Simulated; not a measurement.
Records of electronic-structure calculations.

```json
{"subject": "Phonons of GaAgMo in the AlB2 type", "lattice_ang": [[4.4575, 0.0, -0.0], [-2.2288, 3.8603, 0.0], [-0.0, -0.0, 2.8178]], "atoms": [["Mo", 1.0, 1.0, 1.0], ["Ga", 0.3333, 0.6667, 0.5], ["Ag", 0.6667, 0.3333, 0.5]], "method": "DFT PBE, scalar-relativistic, plane waves, PAW; PAW set soft_1", "program": "unnamed code", "settings_of_one_run": "cutoff 420 eV, 6×6×8 k-mesh, Methfessel-Paxton occupations, smearing width 0.2 eV, 3×3×2 q-mesh, PAW set soft 1", "cost": "7 runs, 5.8 min in all on 4 threads of Arm Neoverse V2, shared host (the runs of this entry)", "notes": "The structure was built from a prototype and need not be the compound’s stable phase. The program’s warnings: phonon interpolation lacks quadrupole term and vibrations at or below zero. The structure is a hand-built model. The structure was built by hand as an ordered model, and its stability against other phases was not tested.", "results": {"phonon_run_of_the_rows_without_a_label_of_their_own": "PBE, q 3×3×2, k 6×6×8", "softest_mode_on_the_q_mesh": "-129 cm⁻¹ at q = (0, 0, 0.5)", "highest_frequency_solved_or_plainly_interpolated": "231 cm⁻¹"}}
```

[Logs are printed without paths, hosts, clocks, repeated set-up lines and the standing remarks that a program may print on its own settings, such as how far it seeks lower states.]

[Hosts, paths, dates, database ids (printed as entryN), source tags and the programs' standing remarks are cut or masked in the printed files.]
